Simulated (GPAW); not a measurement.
# Core-hole calculation of the B K edge in VCrB2 (Amm2), part 3 of 4

Aim: the near-edge shape at the B K edge of VCrB2 (Amm2), and what the core hole does to it.

GPAW 26.7.0; X-ray absorption from dipole matrix elements to empty bands, plane-wave PAW LDA.

So far. Step 4 (Spectrum without a core hole, B atom 4): Main maxima below 24 eV (height): 2.2 eV (0.63), 6.6 eV (1.55), 11.8 eV (1.46) and 14.8 eV (1.16). 

## Step 6: Spectrum with XCH, B atom 3

The holes are 5.1 Å apart. In GPAW the data set carries the hole's charge, so charge=0 means a charged cell and charge=-1 a neutral one. The excited electron is kept in the cell, where it fills the lowest empty states and screens the hole. After the field has converged, empty bands are computed with the density fixed and the dipole matrix elements are summed.

xas.py

```python
import numpy as np
from ase import Atoms
from ase.parallel import parprint, paropen
from gpaw import GPAW, PW, FermiDirac, Mixer, MixerDif, setup_paths
from gpaw.test import gen
setup_paths.insert(0, '.')
gen('B', name='fch1s', xcname='LDA', corehole=(1, 0, 1), write_xml=True)
from gpaw.mpi import world
world.barrier()

atoms = Atoms('Cr4V4B8',
    cell=[[2.92808635, -1.48648901, 3.94872825],
     [-2.92808635, 1.48648901, 3.94872825],
     [0, -5.94595604, 0]],
    scaled_positions=[[0.85369861, 0.85369861, 0],
     [0.35369861, 0.35369861, 0.25],
     [0.85369861, 0.85369861, 0.5],
     [0.35369861, 0.35369861, 0.75],
     [0.39780942, 0.89780942, 0.875],
     [0.89780942, 0.39780942, 0.125],
     [0.39780942, 0.89780942, 0.375],
     [0.89780942, 0.39780942, 0.625],
     [0.68574125, 0.18574125, 0.875],
     [0.18574125, 0.68574125, 0.125],
     [0.68574125, 0.18574125, 0.375],
     [0.18574125, 0.68574125, 0.625],
     [0.56275173, 0.56275173, 0],
     [0.06275173, 0.06275173, 0.25],
     [0.56275173, 0.56275173, 0.5],
     [0.06275173, 0.06275173, 0.75]],
    magmoms=[3.0, 3.0, 3.0, 3.0, 2.0, 2.0, 2.0, 2.0, 0.0, 0.0, 0.0, 0.0, 0.0, 0.0, 0.0, 0.0],
    pbc=True)
atoms.calc = calc = GPAW(legacy_gpaw=True, mode=PW(430, force_complex_dtype=True), xc='LDA', setups={8: 'fch1s'},
    kpts={'size': (4, 4, 3), 'gamma': True}, occupations=FermiDirac(0.1),
    charge=-1, mixer=MixerDif(0.05, 8, 50), maxiter=150,
    convergence={'density': 0.0001, 'eigenstates': 1e-6}, txt='scf.txt')
energy = atoms.get_potential_energy() + calc.get_reference_energy()
ef = calc.get_fermi_level()
out = dict(energy=energy, fermi=ef, forces=atoms.get_forces().tolist(), magmoms=atoms.get_magnetic_moments().tolist())
parprint(f'all-electron energy {energy:.4f} eV, Fermi level {ef:.4f} eV')
ev = np.array([[calc.get_eigenvalues(k, s) for k in range(len(calc.get_ibz_k_points()))] for s in range(calc.get_number_of_spins())])
out['homo'], out['lumo'], out['counts'] = ev[ev < ef].max(), ev[ev > ef].min(), sorted(set((ev < ef).sum((0, 2)).tolist()))
out['filled'] = (ev[:, 0] < ef).sum(1).tolist()

from ase.units import Ha
from gpaw.xas import dipole_matrix_elements
nb = int(calc.get_number_of_electrons() / 2) + 125
top, nb = nb, nb + 8 + nb // 12
nscf = calc.fixed_density(kpts={'size': (4, 4, 4), 'gamma': True}, nbands=nb,
    convergence={'bands': top, 'eigenstates': 5e-3}, maxiter=60, txt='nscf.txt')
cell = atoms.cell.array
ops = [cell.T @ U.T @ np.linalg.inv(cell.T) for U in nscf.wfs.kd.symmetry.op_scc]
E = np.arange(-6, 34, 0.1)
fwhm = np.interp(E, [4, 25], [0.9, 3.5])
Y, X, zero, highest = 0, 0, 1e9, 1e9
for spin in range(nscf.get_number_of_spins()):
    wfs = nscf.wfs
    mine = wfs.bd.get_slice()  # this rank's bands
    A = dipole_matrix_elements(wfs.setups[8])
    eps = np.zeros((wfs.kd.nibzkpts, nb))
    d = np.zeros((3, A.shape[1], wfs.kd.nibzkpts, nb), complex)
    for kpt in wfs.kpt_u:
        if kpt.s == spin and 8 in kpt.P_ani:
            eps[kpt.k, mine] = kpt.eps_n * Ha
            d[:, :, kpt.k, mine] = (kpt.weight * wfs.nspins / 2) ** 0.5 * np.inner(A, kpt.P_ani[8])
    world.sum(eps)
    world.sum(d)
    T = np.einsum('amkn,bmkn->abkn', d, d.conj()).real
    T = sum(np.einsum('ai,ijkn,bj->abkn', R, T, R) for R in ops) / len(ops)
    empty = eps > ef
    zero, highest = min(zero, eps[empty].min()), min(highest, eps[:, top - 1].min())
    lines = [(eps, T, empty)] if spin == 0 else lines + [(eps, T, empty)]
for eps, T, empty in lines:
    f = np.einsum('aakn->akn', T).reshape(3, -1)
    x = eps.ravel() - zero
    w = np.interp(x, E, fwhm) / 2.35482
    g = np.exp(-0.5 * ((E[:, None] - x) / w) ** 2) / (w * (2 * np.pi) ** 0.5)
    Y = Y + (f * empty.ravel()) @ g.T
    X = X + (f * ~empty.ravel()) @ g.T
out.update(E=E.round(2).tolist(), xas=Y.tolist(), xes=X.tolist(), zero=zero, valid=highest - zero, nk=len(eps), nb=nb)
for i in range(0, len(E), 10):
    parprint(f'{E[i]:7.2f}', *(f'{v:10.3e}' for v in Y[:, i]))
import json
with paropen('out.json', 'w') as f:
    json.dump(out, f)
```

Launch:

```sh
OMP_NUM_THREADS=1 mpirun -n 4 gpaw python xas.py
```

Numbers of over 12 decimals in the logs are rounded to 6 here.

The program printed:

```text
Input parameters:
  charge: -1
  convergence: {density: 0.0001,
                eigenstates: 1e-06}
  kpts: {gamma: True,
         size: (4, 4, 3)}
  maxiter: 150
  mixer: {backend: pulay,
          beta: 0.05,
          method: difference,
          nmaxold: 8,
          weight: 50}
  mode: {ecut: 430.0,
         force_complex_dtype: True,
         name: pw}
  occupations: {fixmagmom: False,
                name: fermi-dirac,
                width: 0.1}
  setups: {8: fch1s}

Initialize ...

[... PAW data sets ...]

Reference energy: -222273.201150  # eV

Spin-polarized calculation.
Initial magnetic moment: 20.000000

[... convergence settings ...]
Symmetries present (total): 1
  [... symmetry matrices ...]

48 k-points: 4 x 4 x 3 Monkhorst-Pack grid + [1/8,1/8,0.000000]
26 k-points in the irreducible part of the Brillouin zone
       k-points in crystal coordinates                weights
   0:     0.00000000    0.00000000    0.00000000          1/48
   1:     0.00000000    0.00000000    0.33333333          2/48
   2:     0.00000000    0.25000000   -0.33333333          2/48
   3:     0.00000000    0.25000000    0.00000000          2/48
   4:     0.00000000    0.25000000    0.33333333          2/48
   5:     0.00000000    0.50000000    0.00000000          1/48
   6:     0.00000000    0.50000000    0.33333333          2/48
   7:     0.25000000   -0.25000000   -0.33333333          2/48
   8:     0.25000000   -0.25000000    0.00000000          2/48
   9:     0.25000000   -0.25000000    0.33333333          2/48
          ...
  25:     0.50000000    0.50000000    0.33333333          2/48

Wave functions: Plane wave expansion
  Cutoff energy: 430.000 eV
  Number of coefficients (min, max): 2756, 2800
  Pulay-stress correction: 0.000000 eV/Ang^3 (de/decut=0.000000)
  Using FFTW library
  Wavefunction extrapolation:
    Improved wavefunction reuse through dual PAW basis

Occupation numbers: Fermi-Dirac:
  width: 0.1000  # eV

Eigensolver
   Davidson(niter=2)

Densities:
  Coarse grid: 25*25*30 grid
  Fine grid: 50*50*60 grid
  Total Charge: 0.000000

Density mixing:
  Method: difference
  Backend: pulay
  Linear mixing parameter: 0.05
  old densities: 8
  Width of damping distribution: 1.1
  Damping of long wavelength oscillations: 50

[... Hamiltonian set-up ...]
Number of atoms: 16
Number of atomic orbitals: 120
Number of bands in calculation: 77
Number of valence electrons: 101
Bands to converge: occupied

... initialized

Initializing position-dependent things.

Density initialized from atomic densities
Creating initial wave functions:
  77 bands from LCAO basis set

              Cr

             Cr
          V   B  V
        V  B B V

         B   Cr B
            Cr
              B
             B
            B

Atomic positions and initial magnetic moments

Positions:
   0 Cr    -0.000000    0.000000    6.742048    ( 0.0000,  0.0000,  3.0000)
   1 Cr    -0.000000   -1.486489    2.793319    ( 0.0000,  0.0000,  3.0000)
   2 Cr    -0.000000   -2.972978    6.742048    ( 0.0000,  0.0000,  3.0000)
   3 Cr    -0.000000   -4.459467    2.793319    ( 0.0000,  0.0000,  3.0000)
   4 V     -1.464043   -4.459467    5.116047    ( 0.0000,  0.0000,  2.0000)
   5 V      1.464043   -1.486489    5.116047    ( 0.0000,  0.0000,  2.0000)
   6 V     -1.464043   -1.486489    5.116047    ( 0.0000,  0.0000,  2.0000)
[...]
13 B     -0.000000   -1.486489    0.495579    ( 0.0000,  0.0000,  0.0000)
  14 B      0.000000   -2.972978    4.444307    ( 0.0000,  0.0000,  0.0000)
  15 B     -0.000000   -4.459467    0.495579    ( 0.0000,  0.0000,  0.0000)

Unit cell:
           periodic     x           y           z      points  spacing
  1. axis:    yes    2.928086   -1.486489    3.948728    25     0.1882
  2. axis:    yes   -2.928086    1.486489    3.948728    25     0.1882
[...]
iter:  35  -171.405772c  -5.68  -4.82c   -0.0176
iter:  36  -171.405774c  -5.75  -5.05c   -0.0176
iter:  37  -171.405776c  -5.83  -5.11c   -0.0176
iter:  38  -171.405777c  -5.93  -5.13c   -0.0176
iter:  39  -171.405778c  -6.02c -5.19c   -0.0176

Converged after 39 iterations.

Dipole moment: (0.080972, -0.186388, 10.792523) |e|*Ang

Total magnetic moment: (0.000000, 0.000000, -0.017605)
Local magnetic moments:
   0 Cr ( 0.000000,  0.000000,  0.025745)
   1 Cr ( 0.000000,  0.000000,  0.023003)
   2 Cr ( 0.000000,  0.000000,  0.023002)
   3 Cr ( 0.000000,  0.000000,  0.025746)
   4 V  ( 0.000000,  0.000000,  0.020036)
   5 V  ( 0.000000,  0.000000,  0.014225)
   6 V  ( 0.000000,  0.000000, -0.007443)
   7 V  ( 0.000000,  0.000000,  0.014225)
   8 B  ( 0.000000,  0.000000, -0.140444)
   9 B  ( 0.000000,  0.000000, -0.000633)
  10 B  ( 0.000000,  0.000000, -0.001136)
  11 B  ( 0.000000,  0.000000, -0.000633)
  12 B  ( 0.000000,  0.000000,  0.006151)
  13 B  ( 0.000000,  0.000000,  0.000130)
  14 B  ( 0.000000,  0.000000,  0.000130)
  15 B  ( 0.000000,  0.000000,  0.006151)

Energy contributions relative to reference atoms: (reference = -222273.201150)

Kinetic:         -0.345007
Potential:      -21.584393
External:        +0.000000
XC:            -150.301284
Entropy (-ST):   -0.325001
Local:           +0.987406
SIC:             +0.000000
--------------------------
Free energy:   -171.568278
Extrapolated:  -171.405778

Spin contamination: 0.498149 electrons
Showing only first 2 kpts
                      Up                     Down
 Kpt  Band  Eigenvalues  Occupancy  Eigenvalues  Occupancy
  0    48     11.26599    0.99488     11.26641    0.99486
  0    49     11.60451    0.86813     11.63342    0.83139
  0    50     11.69046    0.73596     11.63583    0.82798
  0    51     11.76439    0.57097     11.75402    0.59616

  1    48     10.81576    0.99994     10.81258    0.99994
  1    49     11.28715    0.99368     11.28248    0.99397
  1    50     11.57704    0.89653     11.57764    0.89598
  1    51     11.63025    0.83578     11.63804    0.82482

Fermi level: 11.79297

No gap
No difference between direct/indirect transitions

Forces in eV/Ang:
  0 Cr   -0.14112    0.10051    0.06875
  1 Cr    0.16691    0.10703    0.13313
  2 Cr   -0.16690   -0.10704    0.13314
  3 Cr    0.14112   -0.10051    0.06875
  4 V     0.00000    0.00000    0.21808
  5 V    -0.04462    0.09523   -0.42741
  6 V    -0.00000   -0.00000   -0.18597
[...]
13 B     0.01230    0.00191   -0.05024
 14 B    -0.01230   -0.00190   -0.05025
 15 B    -0.39080   -0.00143   -0.35095
Scalar-relativistic atomic LDA calculation for B (Boron, Z=5)
Core hole in 1s state (1s occupation: 1.0)
300 radial gridpoints.
|------------------------------------------------|
|------------------------------------------------|
[... the atom generator's iteration count ...]

Energy contributions:
-------------------------
Kinetic:      +16.693400
XC:            -2.260601
Potential:    -31.255183
-------------------------
Total:        -16.822384

state      eigenvalue         ekin         rmax
-----------------------------------------------
1s^1.0 :    -8.526766    11.791826        0.204
2s^2.0 :    -0.864526     1.675176        1.279
2p^1.0 :    -0.653666     1.551222        1.105
-----------------------------------------------
(units: Bohr and Hartree)

Generating PAW setup
Kinetic energy of the core from tauc = 11.795725
Cutoffs:
rc(s)=1.200
rc(p)=1.200
rc(d)=1.200
rc(vbar)=1.080
rc(comp)=1.200
rc(nct)=1.200

Kinetic energy of the core states: 11.791826
Charge: 1.0
Core electrons: 1.0
Valence electrons: 3.0
Pseudo-core charge: 0.037612
Shape function alpha=6.944
Pseudo-electron charge 3.041132
state    eigenvalue         norm
--------------------------------
2s(2) :    -0.864526     1.030522
*s    :     0.135474
2p(1) :    -0.653666     0.942475
*p    :     0.346334
*d    :     0.000000
--------------------------------

Diagonalizing with gridspacing h=0.050

state   all-electron     PAW
-------------------------------
2s:      -0.864526    -0.865247
2p:      -0.653666    -0.654690
*d:                   -0.075592
*f:                   -0.015154
-------------------------------
all-electron energy -222444.6069 eV, Fermi level 11.7930 eV
  -6.00  1.922e-58  3.054e-59  1.353e-59
  -5.00  4.520e-42  8.772e-43  3.851e-43
  -4.00  1.147e-28  2.779e-29  1.250e-29
  -3.00  3.192e-18  9.933e-19  4.724e-19
  -2.00  1.018e-10  4.232e-11  2.171e-11
  -1.00  4.276e-06  2.508e-06  1.414e-06
  -0.00  4.002e-04  3.711e-04  2.390e-04
[...]
31.00  4.601e-04  5.513e-04  5.082e-04
  32.00  4.194e-04  5.253e-04  4.649e-04
  33.00  3.852e-04  5.153e-04  4.557e-04
```

The job ended after 4.4 min (4 MPI ranks of Intel Xeon Platinum 8375C at 2.90GHz (Ice Lake), shared host; peak memory 0.76 GiB; 18 min of CPU time).

The B K spectrum, B atom 3, excited-electron core hole (neutral cell) (energy from the lowest empty level; intensity scaled to a mean of 1 over the first 20 eV; polarised curves are means over the symmetry-equivalent atoms):

```
E (eV)  isotropic  ε ∥ x  ε ∥ y  ε ∥ z
  -2.0       0.00   0.00   0.00   0.00
  -1.0       0.00   0.00   0.00   0.00
   0.0       0.33   0.39   0.36   0.23
   1.0       0.76   0.97   0.70   0.63
   2.0       0.94   1.33   0.66   0.84
   3.0       1.33   1.19   1.38   1.43
   4.0       1.71   0.61   2.45   2.08
   5.0       1.39   0.12   3.02   1.04
   6.0       0.81   0.19   1.65   0.59
   7.0       0.93   1.50   0.50   0.80
   8.0       1.49   2.51   0.23   1.73
   9.0       1.33   1.90   0.25   1.86
  10.0       1.30   1.71   0.36   1.84
  11.0       1.16   1.55   0.71   1.23
  12.0       0.93   1.25   0.84   0.71
  13.0       0.78   0.99   0.85   0.50
  14.0       0.80   0.93   0.91   0.55
  15.0       0.73   0.74   0.87   0.57
  16.0       0.75   0.66   0.94   0.66
  17.0       0.81   0.71   0.98   0.75
  18.0       0.75   0.70   0.89   0.66
  19.0       0.67   0.68   0.79   0.53
  20.0       0.59   0.68   0.63   0.47
  21.0       0.48   0.60   0.41   0.45
  22.0       0.39   0.46   0.26   0.45
  23.0       0.38   0.38   0.26   0.49
  24.0       0.42   0.35   0.37   0.55
  25.0       0.47   0.35   0.48   0.59
  26.0       0.52   0.37   0.55   0.63
  27.0       0.56   0.43   0.59   0.67
  28.0       0.59   0.48   0.62   0.68
  29.0       0.58   0.49   0.62   0.65
  30.0       0.54   0.48   0.58   0.57
  31.0       0.49   0.45   0.54   0.49
  32.0       0.46   0.41   0.51   0.45
```

Main maxima below 24 eV (height): 3.9 eV (1.72), 8.0 eV (1.49) and 17.0 eV (0.81). 

The total-energy difference is 185.04 eV.

## Step 7: Spectrum with XCH, B atom 4

The holes are 5.1 Å apart. The excited electron is kept in the cell, where it fills the lowest empty states and screens the hole. After the field has converged, empty bands are computed with the density fixed and the dipole matrix elements are summed.

xas.py, as its differences from that of step 6:

```diff
@@ -32,3 +32,3 @@
     pbc=True)
-atoms.calc = calc = GPAW(legacy_gpaw=True, mode=PW(430, force_complex_dtype=True), xc='LDA', setups={8: 'fch1s'},
+atoms.calc = calc = GPAW(legacy_gpaw=True, mode=PW(430, force_complex_dtype=True), xc='LDA', setups={12: 'fch1s'},
     kpts={'size': (4, 4, 3), 'gamma': True}, occupations=FermiDirac(0.1),
@@ -58,3 +58,3 @@
     mine = wfs.bd.get_slice()  # this rank's bands
-    A = dipole_matrix_elements(wfs.setups[8])
+    A = dipole_matrix_elements(wfs.setups[12])
     eps = np.zeros((wfs.kd.nibzkpts, nb))
@@ -62,5 +62,5 @@
     for kpt in wfs.kpt_u:
-        if kpt.s == spin and 8 in kpt.P_ani:
+        if kpt.s == spin and 12 in kpt.P_ani:
             eps[kpt.k, mine] = kpt.eps_n * Ha
-            d[:, :, kpt.k, mine] = (kpt.weight * wfs.nspins / 2) ** 0.5 * np.inner(A, kpt.P_ani[8])
+            d[:, :, kpt.k, mine] = (kpt.weight * wfs.nspins / 2) ** 0.5 * np.inner(A, kpt.P_ani[12])
     world.sum(eps)
```

The program printed:

```text
Input parameters:
  charge: -1
  convergence: {density: 0.0001,
                eigenstates: 1e-06}
  kpts: {gamma: True,
         size: (4, 4, 3)}
  maxiter: 150
  mixer: {backend: pulay,
          beta: 0.05,
          method: difference,
          nmaxold: 8,
          weight: 50}
  mode: {ecut: 430.0,
         force_complex_dtype: True,
         name: pw}
  occupations: {fixmagmom: False,
[...]
2s:      -0.864526    -0.865247
2p:      -0.653666    -0.654690
*d:                   -0.075592
*f:                   -0.015154
-------------------------------
all-electron energy -222444.7588 eV, Fermi level 11.7943 eV
  -6.00  1.421e-58  4.114e-59  1.253e-59
  -5.00  3.533e-42  1.122e-42  3.657e-43
  -4.00  9.567e-29  3.376e-29  1.167e-29
  -3.00  2.867e-18  1.141e-18  4.137e-19
[...]
32.00  4.641e-04  5.527e-04  4.744e-04
  33.00  4.307e-04  5.392e-04  4.484e-04
[key lines of the parts left out:]
Converged after 39 iterations.
Dipole moment: (0.000000, 0.000000, 10.781879) |e|*Ang
Free energy:   -171.715484
Fermi level: 11.79433
```

Elapsed: 3.1 min, on 4 MPI ranks; peak memory 0.65 GiB.

The B K spectrum, B atom 4, excited-electron core hole (neutral cell) (energy from the lowest empty level; intensity scaled to a mean of 1 over the first 20 eV; polarised curves are means over the symmetry-equivalent atoms):

```
E (eV)  isotropic  ε ∥ x  ε ∥ y  ε ∥ z
  -2.0       0.00   0.00   0.00   0.00
  -1.5       0.00   0.00   0.00   0.00
  -1.0       0.00   0.00   0.00   0.00
  -0.5       0.05   0.08   0.05   0.02
   0.0       0.26   0.36   0.30   0.12
   0.5       0.46   0.51   0.58   0.30
   1.0       0.59   0.60   0.58   0.59
   1.5       0.92   0.94   0.62   1.20
   2.0       1.04   1.12   0.63   1.38
   2.5       0.98   1.14   0.66   1.14
   3.0       1.28   1.19   1.28   1.38
   3.5       1.55   0.92   1.78   1.94
   4.0       1.65   0.51   2.12   2.32
   4.5       1.56   0.28   2.63   1.78
   5.0       1.41   0.22   3.01   0.99
   5.5       1.29   0.21   2.99   0.68
   6.0       1.02   0.28   2.19   0.59
   6.5       0.82   0.72   1.15   0.59
   7.0       1.04   1.75   0.52   0.83
   7.5       1.45   2.73   0.31   1.31
   8.0       1.53   2.68   0.23   1.67
   8.5       1.34   2.05   0.19   1.78
   9.0       1.25   1.71   0.20   1.82
   9.5       1.26   1.69   0.24   1.85
  10.0       1.24   1.67   0.31   1.75
  10.5       1.18   1.61   0.45   1.50
  11.0       1.12   1.54   0.62   1.20
  11.5       1.05   1.43   0.77   0.95
  12.0       0.95   1.24   0.86   0.74
  12.5       0.86   1.06   0.92   0.61
  13.0       0.83   0.96   0.96   0.57
  13.5       0.83   0.94   0.96   0.58
  14.0       0.81   0.92   0.91   0.61
  14.5       0.77   0.85   0.85   0.62
  15.0       0.74   0.75   0.83   0.63
  15.5       0.74   0.67   0.87   0.68
  16.0       0.77   0.64   0.95   0.74
  16.5       0.81   0.65   0.99   0.78
  17.0       0.81   0.69   0.97   0.77
  17.5       0.78   0.71   0.91   0.71
  18.0       0.73   0.72   0.85   0.62
  18.5       0.69   0.71   0.81   0.54
  19.0       0.66   0.71   0.78   0.49
  19.5       0.63   0.71   0.73   0.46
  20.0       0.60   0.70   0.65   0.46
  20.5       0.56   0.67   0.54   0.46
  21.0       0.50   0.61   0.43   0.46
  21.5       0.45   0.54   0.33   0.47
  22.0       0.41   0.47   0.27   0.49
  22.5       0.39   0.41   0.25   0.51
  23.0       0.40   0.38   0.27   0.54
  23.5       0.41   0.35   0.32   0.56
  24.0       0.43   0.34   0.37   0.58
  24.5       0.45   0.33   0.42   0.60
  25.0       0.47   0.32   0.47   0.61
  25.5       0.48   0.33   0.51   0.61
  26.0       0.50   0.35   0.53   0.62
  26.5       0.52   0.37   0.55   0.64
  27.0       0.54   0.41   0.57   0.65
  27.5       0.56   0.44   0.59   0.65
  28.0       0.57   0.47   0.60   0.65
  28.5       0.58   0.49   0.61   0.64
  29.0       0.58   0.50   0.62   0.62
  29.5       0.57   0.51   0.61   0.60
  30.0       0.56   0.51   0.60   0.56
  30.5       0.54   0.50   0.58   0.53
  31.0       0.52   0.49   0.57   0.51
  31.5       0.50   0.47   0.55   0.48
  32.0       0.49   0.45   0.54   0.47
```

Main maxima below 24 eV (height): 1.9 eV (1.06), 4.1 eV (1.65), 7.8 eV (1.55) and 16.8 eV (0.81). 

The total-energy difference is 184.89 eV.

(Continued in part 4 of 4.)

[Banner, clock and machine lines of the logs are left out without a mark of their own.]

[Logs are printed without paths, hosts, clocks, repeated set-up lines and the standing remarks that a program may print on its own settings, such as how far it seeks lower states.]

[Hosts, paths, dates, database ids (printed as entryN), source tags and the programs' standing remarks are cut or masked in the printed files.]

[Lists of maxima count a maximum above −3 eV only where it reaches 4 % of the highest in the window and stands out from its surroundings by 2 % of it (1.5 % where it reaches 55 %); shoulders and weaker maxima are passed over, and of the rest the first, up to two pre-edge ones and the few strongest are named.]
